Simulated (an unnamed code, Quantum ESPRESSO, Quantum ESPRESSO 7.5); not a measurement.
# Rh(100), 3 layers, 2×2 cell, Na on a bridge site: simulated STM images

Wanted: constant-height and constant-current maps of Rh(100), 3 layers, 2×2 cell, Na on a bridge site.

Method: plane-wave DFT, PBEsol, GBRV ultrasoft pseudopotentials (geometry and cross-check by the unnamed code with PAW datasets; geometry under PBE), in Quantum ESPRESSO 7.5.

This is a report of a sequence of runs, with most program output left out.

**1. The starting structure**

The cell holds 13 atoms: 12 Rh and 1 Na. Cell: a = 5.374 Å, b = 5.374 Å, c = 20.800 Å, α = 90.0°, β = 90.0°, γ = 90.0°. It derives from Rh. Vacuum lies along c.

Coordinates:

```cif
data_structure
_symmetry_space_group_name_H-M 'P 1'
_symmetry_Int_Tables_number 1
_cell_length_a 5.3740
_cell_length_b 5.3740
_cell_length_c 20.8000
_cell_angle_alpha 90.000
_cell_angle_beta 90.000
_cell_angle_gamma 90.000
_cell_volume 600.70
loop_
_atom_site_label
_atom_site_type_symbol
_atom_site_fract_x
_atom_site_fract_y
_atom_site_fract_z
_atom_site_occupancy
Rh1 Rh 0.00000 0.00000 0.36058 1
Rh2 Rh 0.00000 0.50000 0.36058 1
Rh3 Rh 0.50000 0.00000 0.36058 1
Rh4 Rh 0.50000 0.50000 0.36058 1
Rh5 Rh 0.25000 0.25000 0.45192 1
Rh6 Rh 0.25000 0.75000 0.45192 1
Rh7 Rh 0.75000 0.25000 0.45192 1
Rh8 Rh 0.75000 0.75000 0.45192 1
Rh9 Rh 0.00000 0.00000 0.54327 1
Rh10 Rh 0.00000 0.50000 0.54327 1
Rh11 Rh 0.50000 0.00000 0.54327 1
Rh12 Rh 0.50000 0.50000 0.54327 1
Na13 Na 0.25000 0.00000 0.67652 1
```

**2. Geometry from the unnamed code**

The geometry comes first, from a plane-wave PAW code, so that the later runs on this slab share one structure.

The input, input.yaml:

```yaml
crystal:
  lattice:
    - [5.374011537, 0.0, 0.0]
    - [0.0, 5.374011537, 0.0]
    - [0.0, 0.0, 20.8]
  atoms:
    - { symbol: Rh, position: [0.0, 0.0, 0.3605769231] }
    - { symbol: Rh, position: [0.0, 0.5, 0.3605769231] }
    - { symbol: Rh, position: [0.5, 0.0, 0.3605769231] }
    - { symbol: Rh, position: [0.5, 0.5, 0.3605769231] }
    - { symbol: Rh, position: [0.25, 0.25, 0.4519230769] }
    - { symbol: Rh, position: [0.25, 0.75, 0.4519230769] }
    - { symbol: Rh, position: [0.75, 0.25, 0.4519230769] }
    - { symbol: Rh, position: [0.75, 0.75, 0.4519230769] }
    - { symbol: Rh, position: [0.0, 0.0, 0.5432692308] }
    - { symbol: Rh, position: [0.0, 0.5, 0.5432692308] }
    - { symbol: Rh, position: [0.5, 0.0, 0.5432692308] }
    - { symbol: Rh, position: [0.5, 0.5, 0.5432692308] }
    - { symbol: Na, position: [0.25, 0.0, 0.6765160515] }
kpoints:
  mp_grid: { grid: [4, 4, 1] }
hamiltonian:
  xc: pbe
scf:
  occupations: { method: fermi_dirac, width: 0.05 }
  convergence: { dr2_threshold: 1.0e-08 }
relax:
  f_tol: 0.02
  constraints: [{ sites: [0, 1, 2, 3] }]
output:
  write_potential: true
  write_density: true
  volumetric_format: npy
```

Run with:

```
dft run input.yaml --threads 8 --pin off --max-ram 16384MiB --backend cpu --events-out ev --progress --plain --runs-dir out
```

It took 45 s on 8 threads of Arm Neoverse V1, shared host; peak memory 2.9 GiB.

Relaxation path:

```
step  energy less that of the first step (eV)  largest force component (eV/Å)
   1                                   0.0000                          0.6594
   2                                  -0.1193                          0.5156
   3                                  -0.1781                          0.0499
   4                                  -0.1784                          0.0147
```

The atoms that moved most (Å):

```
atom      dx      dy      dz  length
Na13   0.000   0.000  -0.399   0.399
 Rh9  -0.012   0.000  -0.104   0.105
Rh11   0.012   0.000  -0.104   0.105
Rh12  -0.002   0.000  -0.050   0.050
Rh10   0.002   0.000  -0.050   0.050
 Rh8   0.000  -0.009  -0.035   0.036
 Rh7   0.000   0.009  -0.035   0.036
 Rh6   0.000  -0.004  -0.031   0.031
```

The relaxation lowers the energy by 14 meV an atom. Held were the atoms numbered 1, 2, 3 and 4; the forces quoted are those on the free ones.

Read from the output:

| Item | Value |
| --- | --- |
| free energy | -78313.7349 eV |
| energy at zero smearing | -78313.6527 eV |
| smearing term TS | 0.1645 eV |
| Fermi energy | 3.858 eV |
| symmetry operations | 4 |

**3. SCF with pw.x**

The faces differ, yet the run goes without a dipole correction: the window maps sit close to the surface, but its vacuum levels are no clean work functions.

Level of this step: plane-wave DFT, PBEsol, GBRV ultrasoft pseudopotentials (Quantum ESPRESSO 7.5).

The input, scf.in:

```
&control
  prefix = 'scf'
  outdir = './out'
  pseudo_dir = './pseudo'
  calculation = 'scf'
  tprnfor = .true.
/
&system
  ibrav = 0
  nat = 13
  ntyp = 2
  ecutwfc = 40
  ecutrho = 200
  occupations = 'smearing'
  smearing = 'gaussian'
  degauss = 0.01
/
&electrons
  conv_thr = 1e-07
  mixing_beta = 0.4
  electron_maxstep = 120
  mixing_mode = 'local-TF'
/
ATOMIC_SPECIES
  Rh  102.9055  rh_pbesol_v1.4.uspp.F.UPF
  Na  22.9898  na_pbesol_v1.5.uspp.F.UPF
CELL_PARAMETERS angstrom
  5.37401153700000 0.00000000000000 0.00000000000000
  0.00000000000000 5.37401153700000 0.00000000000000
  0.00000000000000 0.00000000000000 20.80000000000000
ATOMIC_POSITIONS crystal
  Rh  0.000000000000 0.000000000000 0.360576923100
  Rh  0.000000000000 0.500000000000 0.360576923100
  Rh  0.500000000000 0.000000000000 0.360576923100
  Rh  0.500000000000 0.500000000000 0.360576923100
  Rh  0.250000000000 0.250708048517 0.450420611261
  Rh  0.250000000000 0.749291951483 0.450420611261
  Rh  0.750000000000 0.251601785897 0.450226190222
  Rh  0.750000000000 0.748398214103 0.450226190222
  Rh  -0.002205126283 0.000000000000 0.538251546574
  Rh  0.000345428361 0.500000000000 0.540843975301
  Rh  0.502205126283 0.000000000000 0.538251546574
  Rh  0.499654571639 0.500000000000 0.540843975301
  Na  0.250000000000 0.000000000000 0.657340554846
K_POINTS automatic
  4 4 1 0 0 0
```

Run with:

```
OMP_NUM_THREADS=1 mpirun -n 8 pw.x -nk 1 -in scf.in > scf.out
```

Read from the output:

```
free energy             : -29230.8626 eV
energy at zero smearing : -29230.7707 eV
Fermi energy            : 3.486 eV
```

Routines nest. By routine:

```
     routine   calls
       PWSCF       1
   electrons       1
     c_bands      23
     cegterg     207
       h_psi    1296
        fftw  127004
    vloc_psi    1296
    sum_band      23
      calbec    1539
     cdiaghg    1287
h_psi:calbec    1296
  add_vuspsi    1296
       s_psi    1296
        newd      24
```

**4. Potential by pp.x**

The electrostatic potential (plot_num = 11) is written and averaged over planes.

The input, pot.in:

```
&inputpp
  prefix = 'scf'
  outdir = './out'
  filplot = 'pot.dat'
  plot_num = 11
/
```

Run with:

```
OMP_NUM_THREADS=1 mpirun -n 8 pp.x -in pot.in > pot.out
```

Numbers from this step:

| Quantity | Value |
| --- | --- |
| slope of the potential above | 0.2714 eV/Å |
| upper vacuum line continued to the top atoms, over the Fermi level | 1.592 eV |
| slope of the potential below | 0.2707 eV/Å |
| lower vacuum line continued to the bottom atoms, over the Fermi level | 5.556 eV |

Electrostatic potential energy of an electron; zero at the Fermi level. The potential energy, planar mean by z:

z (Å), potential energy, planar mean (eV) and a bar from the least value:
```
      0.0        3.5 #####################
      0.5        3.7 #####################
      1.0        3.8 #####################
      1.5        3.9 #####################
      2.0        4.1 #####################
      2.5        4.2 ######################
      3.0        4.3 ######################
      3.5        4.5 ######################
      4.0        4.6 ######################
      4.5        4.7 ######################
      5.0        4.8 ######################
      5.5        4.7 ######################
      6.0        4.0 #####################
      6.5        1.1 ##################
      7.0       -8.7 ########
      7.5      -15.6 
      8.0       -9.3 #######
      8.5       -3.8 #############
      9.0      -12.3 ####
      9.5      -15.5 
     10.0       -7.1 #########
     10.5       -5.3 ###########
     11.0      -14.1 ##
     11.5      -13.1 ###
     12.0       -2.5 ##############
     12.5        2.9 ####################
     13.0        3.7 #####################
     13.5       11.9 ##############################
     14.0        8.9 ###########################
     14.5        1.5 ###################
     15.0        1.8 ###################
     15.5        2.0 ###################
     16.0        2.2 ###################
     16.5        2.4 ####################
     17.0        2.5 ####################
     17.5        2.6 ####################
     18.0        2.8 ####################
     18.5        2.9 ####################
     19.0        3.0 ####################
     19.5        3.2 ####################
     20.0        3.3 #####################
     20.5        3.4 #####################
```

The vacuum slopes by 271 meV/Å, alike on both sides: the field of the images of an uncorrected polar slab, so these levels are no clean work functions.

**5. Non-self-consistent run on a denser mesh**

An energy window needs more k-points and empty bands than the ground state, and tightly converged tails in the vacuum.

nscf.in, as its differences from the input of step 3:

```diff
@@ -1,7 +1,6 @@
 &control
-  prefix = 'scf'
+  prefix = 'nscf'
   outdir = './out'
   pseudo_dir = './pseudo'
-  calculation = 'scf'
-  tprnfor = .true.
+  calculation = 'nscf'
 /
@@ -16,5 +15,6 @@
   degauss = 0.01
+  nbnd = 108
 /
 &electrons
-  conv_thr = 1e-07
+  conv_thr = 1e-09
   mixing_beta = 0.4
@@ -22,2 +22,3 @@
   mixing_mode = 'local-TF'
+  diago_full_acc = .true.
 /
@@ -45,2 +46,2 @@
 K_POINTS automatic
-  4 4 1 0 0 0
+  8 8 1 0 0 0
```

Run with:

```
cp -r out/scf.save out/nscf.save
cp out/scf.xml out/nscf.xml
OMP_NUM_THREADS=1 mpirun -n 8 pw.x -nk 1 -in nscf.in > nscf.out
```

This step gave:

| Property | Result |
| --- | --- |
| Fermi energy | 3.474 eV |

Routines nest. By routine:

```
     routine   calls
       PWSCF       1
   electrons       1
     c_bands       1
     cegterg      83
       h_psi    1552
    vloc_psi    1552
        fftw  147018
     cdiaghg    1469
h_psi:calbec    1552
      calbec    1552
  add_vuspsi    1552
       s_psi    1552
       g_psi    1444
    init_run       1
```

**6. States from -0.5 to 0 eV**

plot_num = 10 sums |ψ|² between emin and emax. In the Tersoff-Hamann picture the current is taken as proportional to this sum, best at low bias; filled states show at negative sample bias.

The input, ildos0.in:

```
&inputpp
  prefix = 'nscf'
  outdir = './out'
  filplot = 'ildos0.dat'
  plot_num = 10
  emin = 2.9745
  emax = 3.4745
/
```

Run with:

```
OMP_NUM_THREADS=1 mpirun -n 8 pp.x -in ildos0.in > ildos0.out
```

Numbers from this step:

```
corrugation, -0.5 to 0 eV, current set at 2.5 Å                                   : 0.8348 Å
corrugation, -0.5 to 0 eV, current set at 3.5 Å                                   : 0.5443 Å
decay constant κ of the states from -0.5 to 0 eV (the density falls as exp(−2κz)) : 0.8016 Å⁻¹
```

Window -0.5 to 0 eV. The planar mean of the window's density by height over the top atom:

```
height over the top atom (Å)  planar mean of the window's density (e/Å³)
                        1.50                                      5.9e-4
                        1.70                                      4.5e-4
                        1.90                                      3.5e-4
                        2.10                                      2.6e-4
                        2.30                                      2.0e-4
                        2.50                                      1.5e-4
                        2.70                                      1.1e-4
                        2.90                                      7.9e-5
                        3.10                                      5.8e-5
                        3.30                                      4.2e-5
                        3.50                                      3.0e-5
                        3.70                                      2.2e-5
                        3.90                                      1.5e-5
                        4.10                                      1.1e-5
                        4.30                                      7.8e-6
                        4.50                                      5.5e-6
                        4.70                                      4.0e-6
                        4.90                                      2.8e-6
```

Density over a1 and a2. Window -0.5 to 0 eV about the Fermi level; constant height, 2.5 Å over the top atom.

Values in units of 1e-4 e/Å³, 12 rows by 16 columns, each cell a mean:
```
1.9 2.2 2.4 2.6 2.6 2.5 2.3 2.0 1.8 1.5 1.4 1.3 1.3 1.3 1.5 1.7
1.8 2.0 2.2 2.3 2.3 2.3 2.1 1.9 1.6 1.4 1.3 1.2 1.2 1.2 1.4 1.6
1.5 1.7 1.9 2.0 2.0 1.9 1.8 1.6 1.4 1.3 1.1 1.1 1.1 1.1 1.2 1.4
1.3 1.5 1.6 1.7 1.7 1.6 1.5 1.4 1.2 1.1 1.0 1.0 0.9 1.0 1.1 1.2
1.2 1.3 1.4 1.4 1.4 1.4 1.3 1.2 1.1 1.0 0.9 0.9 0.9 0.9 1.0 1.1
1.1 1.2 1.3 1.3 1.3 1.3 1.2 1.1 1.0 0.9 0.9 0.8 0.8 0.8 0.9 1.0
1.1 1.2 1.3 1.3 1.3 1.3 1.2 1.1 1.0 0.9 0.9 0.8 0.8 0.8 0.9 1.0
1.2 1.3 1.4 1.5 1.5 1.4 1.4 1.2 1.1 1.0 0.9 0.9 0.9 0.9 1.0 1.1
1.4 1.5 1.7 1.7 1.8 1.7 1.6 1.4 1.3 1.1 1.0 1.0 1.0 1.0 1.1 1.2
1.6 1.8 2.0 2.1 2.1 2.0 1.9 1.7 1.5 1.3 1.2 1.1 1.1 1.1 1.3 1.4
1.8 2.1 2.3 2.4 2.4 2.3 2.1 1.9 1.7 1.5 1.3 1.2 1.2 1.3 1.4 1.6
1.9 2.2 2.4 2.6 2.6 2.5 2.3 2.0 1.8 1.5 1.4 1.3 1.3 1.3 1.5 1.7
```
Columns: a1 from 0 to 0.979; rows upwards: a2 from 0 to 0.978.

Tip height over the top atom over a1 and a2. Window -0.5 to 0 eV about the Fermi level; constant current, set by the mean density at 2.5 Å.

Values in Å, 12 rows by 16 columns, each cell a mean:
```
2.68 2.75 2.80 2.83 2.83 2.81 2.77 2.70 2.62 2.53 2.46 2.40 2.39 2.43 2.51 2.59
2.63 2.70 2.75 2.78 2.78 2.76 2.72 2.65 2.57 2.48 2.41 2.36 2.35 2.39 2.46 2.54
2.54 2.61 2.67 2.69 2.70 2.68 2.63 2.57 2.48 2.40 2.33 2.27 2.27 2.30 2.37 2.46
2.43 2.51 2.56 2.59 2.59 2.57 2.53 2.46 2.38 2.30 2.23 2.18 2.17 2.21 2.27 2.35
2.34 2.41 2.45 2.48 2.49 2.47 2.42 2.36 2.28 2.20 2.13 2.09 2.08 2.11 2.18 2.26
2.28 2.35 2.40 2.42 2.43 2.41 2.37 2.30 2.23 2.15 2.08 2.04 2.03 2.07 2.13 2.20
2.29 2.36 2.41 2.43 2.44 2.42 2.38 2.31 2.24 2.16 2.09 2.05 2.04 2.07 2.13 2.21
2.36 2.43 2.48 2.51 2.51 2.49 2.45 2.39 2.31 2.22 2.15 2.11 2.10 2.13 2.20 2.28
2.46 2.54 2.59 2.62 2.62 2.60 2.56 2.49 2.41 2.33 2.25 2.20 2.20 2.23 2.30 2.38
2.57 2.64 2.69 2.72 2.72 2.70 2.66 2.59 2.51 2.43 2.35 2.30 2.29 2.33 2.40 2.48
2.64 2.71 2.77 2.80 2.80 2.78 2.74 2.67 2.59 2.50 2.42 2.37 2.37 2.40 2.47 2.56
2.68 2.75 2.81 2.84 2.84 2.82 2.77 2.71 2.63 2.54 2.46 2.41 2.40 2.44 2.51 2.60
```
Columns: a1 from 0 to 0.979; rows upwards: a2 from 0 to 0.978.

Density over a1 and a2. Window -0.5 to 0 eV about the Fermi level; constant height, 3.5 Å over the top atom.

Values in units of 1e-5 e/Å³, 12 rows by 16 columns, each cell a mean:
```
3.7 4.0 4.3 4.4 4.5 4.3 4.1 3.8 3.5 3.2 3.0 2.8 2.8 2.9 3.1 3.4
3.5 3.8 4.1 4.2 4.2 4.1 3.9 3.6 3.3 3.0 2.8 2.7 2.7 2.8 3.0 3.2
3.2 3.5 3.6 3.8 3.8 3.7 3.5 3.3 3.0 2.8 2.6 2.5 2.5 2.5 2.7 2.9
2.9 3.1 3.3 3.3 3.4 3.3 3.2 3.0 2.7 2.6 2.4 2.3 2.3 2.4 2.5 2.7
2.7 2.8 3.0 3.1 3.1 3.0 2.9 2.7 2.5 2.3 2.2 2.2 2.1 2.2 2.3 2.5
2.5 2.7 2.8 2.9 2.9 2.8 2.7 2.5 2.3 2.3 2.1 2.0 2.0 2.1 2.2 2.3
2.5 2.7 2.9 2.9 2.9 2.9 2.8 2.6 2.4 2.3 2.2 2.1 2.1 2.1 2.2 2.3
2.7 2.9 3.1 3.1 3.1 3.1 2.9 2.8 2.6 2.4 2.3 2.2 2.1 2.3 2.3 2.5
3.0 3.2 3.4 3.5 3.5 3.4 3.3 3.0 2.8 2.6 2.4 2.3 2.3 2.4 2.6 2.7
3.3 3.6 3.8 3.9 3.9 3.8 3.6 3.3 3.1 2.9 2.7 2.5 2.5 2.6 2.8 3.0
3.6 3.9 4.1 4.3 4.3 4.2 4.0 3.7 3.4 3.1 2.9 2.7 2.7 2.8 3.0 3.3
3.7 4.1 4.3 4.5 4.5 4.4 4.2 3.8 3.5 3.2 3.0 2.8 2.8 2.9 3.1 3.4
```
Columns: a1 from 0 to 0.979; rows upwards: a2 from 0 to 0.978.

Tip height over the top atom over a1 and a2. Window -0.5 to 0 eV about the Fermi level; constant current, set by the mean density at 3.5 Å.

Values in Å, 12 rows by 16 columns, each cell a mean:
```
3.61 3.66 3.70 3.71 3.72 3.70 3.67 3.63 3.58 3.53 3.48 3.45 3.45 3.47 3.51 3.57
3.58 3.62 3.66 3.68 3.68 3.67 3.64 3.59 3.54 3.50 3.46 3.42 3.42 3.44 3.49 3.53
3.53 3.57 3.61 3.63 3.63 3.62 3.59 3.54 3.50 3.44 3.41 3.38 3.37 3.40 3.43 3.48
3.46 3.52 3.55 3.56 3.57 3.55 3.53 3.48 3.43 3.38 3.34 3.31 3.31 3.33 3.36 3.41
3.41 3.45 3.49 3.51 3.51 3.50 3.46 3.43 3.37 3.33 3.29 3.27 3.26 3.28 3.31 3.36
3.38 3.42 3.46 3.46 3.47 3.46 3.43 3.39 3.36 3.30 3.26 3.23 3.23 3.25 3.28 3.34
3.38 3.42 3.46 3.47 3.48 3.46 3.44 3.39 3.36 3.30 3.27 3.24 3.24 3.26 3.29 3.34
3.43 3.47 3.50 3.52 3.52 3.51 3.48 3.44 3.39 3.34 3.30 3.28 3.27 3.29 3.33 3.37
3.48 3.53 3.56 3.58 3.59 3.57 3.55 3.50 3.45 3.39 3.36 3.33 3.33 3.35 3.38 3.44
3.55 3.59 3.63 3.64 3.64 3.64 3.60 3.56 3.51 3.46 3.42 3.40 3.39 3.41 3.44 3.49
3.59 3.63 3.68 3.69 3.69 3.69 3.65 3.60 3.55 3.51 3.47 3.43 3.43 3.45 3.50 3.54
3.62 3.66 3.70 3.71 3.73 3.71 3.68 3.63 3.59 3.54 3.49 3.45 3.45 3.47 3.52 3.57
```
Columns: a1 from 0 to 0.979; rows upwards: a2 from 0 to 0.978.

Density of the states in the window in the ca plane at fractional y = 0.000, with atoms of Rh and Na within 0.2 Å of it.

Values in Å⁻³, 8 rows by 16 columns, each cell a mean:
```
0.00 0.01 0.13 0.21 0.02 0.01 0.13 0.12 0.02 0.00 0.00 0.00 0.00 0.00 0.00 0.00
0.00 0.01 0.02 0.02 0.01 0.01 0.01 0.02 0.01 0.00 0.00 0.00 0.00 0.00 0.00 0.00
0.00 0.01 0.04 0.05 0.01 0.01 0.03 0.04 0.01 0.00 0.00 0.00 0.00 0.00 0.00 0.00
0.00 0.01 0.17 0.26 0.03 0.01 0.18 0.15 0.02 0.00 0.00 0.00 0.00 0.00 0.00 0.00
0.00 0.01 0.13 0.20 0.02 0.01 0.13 0.11 0.02 0.00 0.00 0.00 0.00 0.00 0.00 0.00
0.00 0.01 0.02 0.02 0.01 0.01 0.01 0.02 0.01 0.01 0.00 0.00 0.00 0.00 0.00 0.00
0.00 0.01 0.04 0.05 0.01 0.01 0.03 0.03 0.01 0.00 0.00 0.00 0.00 0.00 0.00 0.00
0.00 0.01 0.18 0.26 0.03 0.01 0.18 0.15 0.02 0.00 0.00 0.00 0.00 0.00 0.00 0.00
```
Columns run along c (16.0 Å, from fractional 0.21 to 0.98 of the cell), rows up along a (5.4 Å). Atoms in or near the plane, at fractional coordinates: Rh at (0.36, 0.00), Rh at (0.36, 0.50), Rh at (0.54, 0.00), Rh at (0.54, 0.50), Na at (0.66, 0.25).

Shared out to the nearest atoms, the density of the states in the window has 98 % on Rh; its largest share on one atom is 9 % (Rh1), and it takes 10 of the 13 atoms to pass 80 %.

(Continued in part 2 of 2.)

[Logs are printed without paths, hosts, clocks, repeated set-up lines and the standing remarks that a program may print on its own settings, such as how far it seeks lower states.]

[Hosts, paths, dates, database ids (printed as entryN), source tags and the programs' standing remarks are cut or masked in the printed files.]

[Maps of the electrostatic potential energy from the unnamed code leave out the sawtooth potential of an applied field or a dipole correction, so their vacuum need not be flat; planar profiles and work functions include it.]
